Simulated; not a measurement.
# K2YInBr6 (double perovskite (elpasolite)) (Fm-3m): converging the G0W0 gap

Aim: see how the G0W0 gap of K2YInBr6 (double perovskite (elpasolite)) (Fm-3m) on LDA moves with empty bands and screening cutoff, and what each rung costs.

Main program and level: unnamed code; G0W0 on LDA, plane waves, PAW.

Report form: the programs' logs are mostly left out.

The structure was built from a prototype and need not be the compound's stable phase.

## (1) Set-up

It takes space group Fm-3m (No. 225, cubic). The conventional cell has a = 11.413 Å, b = 11.413 Å, c = 11.413 Å, α = 90.00°, β = 90.00°, γ = 90.00°. K has 12 Br at 4.04 Å nearest. Nearest to In lie 6 Br at 2.99 Å. Y has 6 Br at 2.72 Å nearest. Nearest to Br lie 1 Y at 2.72 Å and 1 In at 2.99 Å and 4 K at 4.04 Å. It derives from Br6In1K2Y1. Farther neighbours and most contacts between anions are not listed.

The structure was relaxed with LDA. The structure type comes from a generator and need not be one that this composition takes. The runs that relaxed it are not among those shown. The default PAW set here is soft_2. Its files were made with PBE.

## (2) 182 empty bands, screening to 36 eV

G0W0 replaces the xc potential by the self-energy, built once from these orbitals. Only a window of levels is corrected, while the sums run over the empty bands that the input names.

File input.yaml:

```yaml
crystal:
  lattice:
    - [0.0, 5.7062557021, 5.7062557021]
    - [5.7062557021, 0.0, 5.7062557021]
    - [5.7062557021, 5.7062557021, 0.0]
  atoms:
    - { symbol: K, position: [0.25, 0.25, 0.25] }
    - { symbol: K, position: [0.75, 0.75, 0.75] }
    - { symbol: In, position: [0.0, 0.0, 0.0] }
    - { symbol: "Y", position: [0.5, 0.5, 0.5] }
    - { symbol: Br, position: [0.2615945249, 0.7384054751, 0.7384054751] }
    - { symbol: Br, position: [0.2615945249, 0.7384054751, 0.2615945249] }
    - { symbol: Br, position: [0.7384054751, 0.2615945249, 0.7384054751] }
    - { symbol: Br, position: [0.7384054751, 0.2615945249, 0.2615945249] }
    - { symbol: Br, position: [0.7384054751, 0.7384054751, 0.2615945249] }
    - { symbol: Br, position: [0.2615945249, 0.2615945249, 0.7384054751] }
kpoints:
  mp_grid: { grid: [2, 2, 2] }
hamiltonian:
  xc: lda
scf:
  occupations: { method: fixed }
gw:
  n_empty_bands: 182
  ecut_chi: 36
  qp_bands: [v3, c3]
  qp_kpoints: band_edges
  screening: { model: contour_deformation }
```

The run is started by

```bash
$ dft run input.yaml --threads 4 --pin off --max-ram 17510MiB --backend cpu --events-out ev --progress --plain --runs-dir out
```

Run time: 15 s. Hardware: 4 threads of Arm Neoverse V1, shared host; peak memory 1.1 GiB; 56 s of CPU time.

Numbers from this step:

```yaml
bands_summed: 224
rpa_eps_infinity_on_this_mesh_eigenvalues: 4.021, 4.021, 4.021
plane_waves_in_the_screening_matrix: 169
q_points_in_the_mesh: 8
g0w0_gap_on_the_mesh: 2.616 eV
k_of_the_valence_top: 0, 0, -0.5
k_of_the_conduction_bottom: 0, 0, 0
starting_gap_on_the_mesh: 1.884 eV
z_at_the_valence_top: 0.7863
z_at_the_conduction_bottom: 0.8255
least_direct_g0w0_gap_on_the_computed_points: 3.289 eV
```

The gap on the mesh goes from 1.88 eV to 2.62 eV, a correction of +0.73 eV. Between the two edge states, bare exchange in place of the xc potential would open the gap by 5.34 eV, and correlation takes back 4.61 eV.

## (3) 515 empty bands, screening to 72 eV

Another rung: the empty bands reach about as high as the screening cutoff, so the two stay in balance.

input.yaml: that of step 2 with these lines changed.

```diff
@@ -23,4 +23,4 @@
 gw:
-  n_empty_bands: 182
-  ecut_chi: 36
+  n_empty_bands: 515
+  ecut_chi: 72
   qp_bands: [v3, c3]
```

Run time: 64 s. Hardware: 4 threads; peak memory 2.8 GiB; 4 min of CPU time.

This step gave:

```yaml
bands_summed: 557
rpa_eps_infinity_on_this_mesh_eigenvalues: 3.980, 3.980, 3.980
plane_waves_in_the_screening_matrix: 531
q_points_in_the_mesh: 8
g0w0_gap_on_the_mesh: 3.037 eV
k_of_the_valence_top: 0, 0, -0.5
k_of_the_conduction_bottom: 0, 0, 0
starting_gap_on_the_mesh: 1.884 eV
z_at_the_valence_top: 0.7813
z_at_the_conduction_bottom: 0.8249
least_direct_g0w0_gap_on_the_computed_points: 3.540 eV
```

Against the run with 2×2×2 mesh, 182 empty bands, screening to 36 eV, the gap moves by +0.42 eV.

## (4) 1109 empty bands, screening to 120 eV

input.yaml: that of step 3 with these lines changed.

```diff
@@ -23,4 +23,4 @@
 gw:
-  n_empty_bands: 515
-  ecut_chi: 72
+  n_empty_bands: 1109
+  ecut_chi: 120.0
   qp_bands: [v3, c3]
```

Wall time 5.4 min (4 threads); peak memory 7 GiB; 21 min of CPU time.

This step gave:

```
bands summed                                 : 1151
RPA ε∞ on this mesh (eigenvalues)            : 3.970, 3.970, 3.970
plane waves in the screening matrix          : 1067
G0W0 gap on the mesh                         : 3.274 eV
k of the valence top                         : 0, 0, -0.5
k of the conduction bottom                   : 0, 0, 0
starting gap on the mesh                     : 1.884 eV
least direct G0W0 gap on the computed points : 3.706 eV
```

Against the run with 2×2×2 mesh, 515 empty bands, screening to 72 eV, the gap moves by +0.24 eV.

## (5) Changing the frequency model: 2×2×2 mesh, 1109 empty bands, screening to 120 eV, plasmon pole

A plasmon pole stands in for the full frequency dependence of the screening; this run shows what that costs in accuracy.

input.yaml: that of step 4 with these lines changed.

```diff
@@ -27,2 +27,2 @@
   qp_kpoints: band_edges
-  screening: { model: contour_deformation }
+  screening: { model: godby_needs }
```

The job ended after 6 min (4 threads; peak memory 7 GiB; 23 min of CPU time).

This step gave:

```
bands summed                                 : 1151
plasmon-pole fit frequency                   : 17.65 eV
RPA ε∞ on this mesh (eigenvalues)            : 3.970, 3.970, 3.970
plane waves in the screening matrix          : 1067
G0W0 gap on the mesh                         : 3.232 eV
k of the valence top                         : 0, 0, -0.5
k of the conduction bottom                   : 0, 0, 0
starting gap on the mesh                     : 1.884 eV
least direct G0W0 gap on the computed points : 3.700 eV
```

Against the run with 2×2×2 mesh, 1109 empty bands, screening to 120 eV, the gap moves by −0.04 eV.

## (6) Convergence and cost

Times are wall times on 4 threads of Arm Neoverse V1, shared host, good to a factor of about two.

```
 mesh        files            frequency  bands summed  cutoff (eV)  start (eV)  G0W0 (eV)     time  host memory (GiB)
2×2×2  default PAW  contour deformation           224           36       1.884      2.616     15 s                1.1
2×2×2  default PAW  contour deformation           557           72       1.884      3.037     64 s                2.8
2×2×2  default PAW  contour deformation          1151          120       1.884      3.274  5.4 min                7.0
2×2×2  default PAW         plasmon pole          1151          120       1.884      3.232    6 min                7.0
```

How the two edges are built up, in eV (the quasiparticle level is the starting level plus Σx plus Σc less Vxc):

```
       run               edge  start      Σx     Σc     Vxc     Z    QP
 224 bands        valence top   3.35  -17.83   1.47  -16.46  0.79  3.44
 224 bands  conduction bottom   5.23   -3.42  -3.14   -7.38  0.83  6.06
 557 bands        valence top   3.35  -17.83   0.96  -16.46  0.78  2.94
 557 bands  conduction bottom   5.23   -3.42  -3.22   -7.38  0.82  5.98
1151 bands        valence top   3.35  -17.83   0.69  -16.46  0.78  2.66
1151 bands  conduction bottom   5.23   -3.42  -3.26   -7.38  0.82  5.94
```

## (7) What came out

| Property | Result |
| --- | --- |
| 224 bands, 36 eV | 2.616 eV |
| 557 bands, 72 eV | 3.037 eV |
| 1151 bands, 120 eV | 3.274 eV |
| estimated limit in bands and cutoff | 3.50 eV |
| mesh and start | 2×2×2, LDA |

A line in one over the bands through the two highest rungs gives 3.50 eV, +0.22 eV from the top rung; the pair below gives 3.32 eV, so the estimate is still climbing. The rungs stand 0.88 eV (224 bands), 0.46 eV (557 bands) and 0.22 eV (1151 bands) from it. From 224 to 1151 bands the gap moves by +0.66 eV while the time grows 22-fold. Σc changes by −0.78 eV at the valence top and −0.12 eV at the conduction bottom, so the valence edge carries most of the change. The plasmon-pole model gives −0.04 eV against contour deformation, 3 % of the correction (the least direct gap moves by −0.01 eV), and saved no time in this program. The 2×2×2 mesh is coarse for this cell (its supercell is 16 Å along the shortest edge). The RPA ε∞ on it, from the LDA start, is 3.97; such meshes misread the long-range screening, most where the gap is narrow. The many-body steps are scalar-relativistic: spin-orbit coupling is not in them.

[Paths, hosts, dates, memory and timing lines, banners, echoed tables and standing remarks are left out of the program output.]

[Logs are printed without paths, hosts, clocks, repeated set-up lines and the standing remarks that a program may print on its own settings, such as how far it seeks lower states.]

[Runs of the session that timed out or met a known fault of the program may be left out.]

[Cells called generated may have been cut or substituted from an entry of the Crystallography Open Database or the Materials Project.]

[Hosts, paths, dates, database ids (printed as entryN), source tags and the programs' standing remarks are cut or masked in the printed files.]
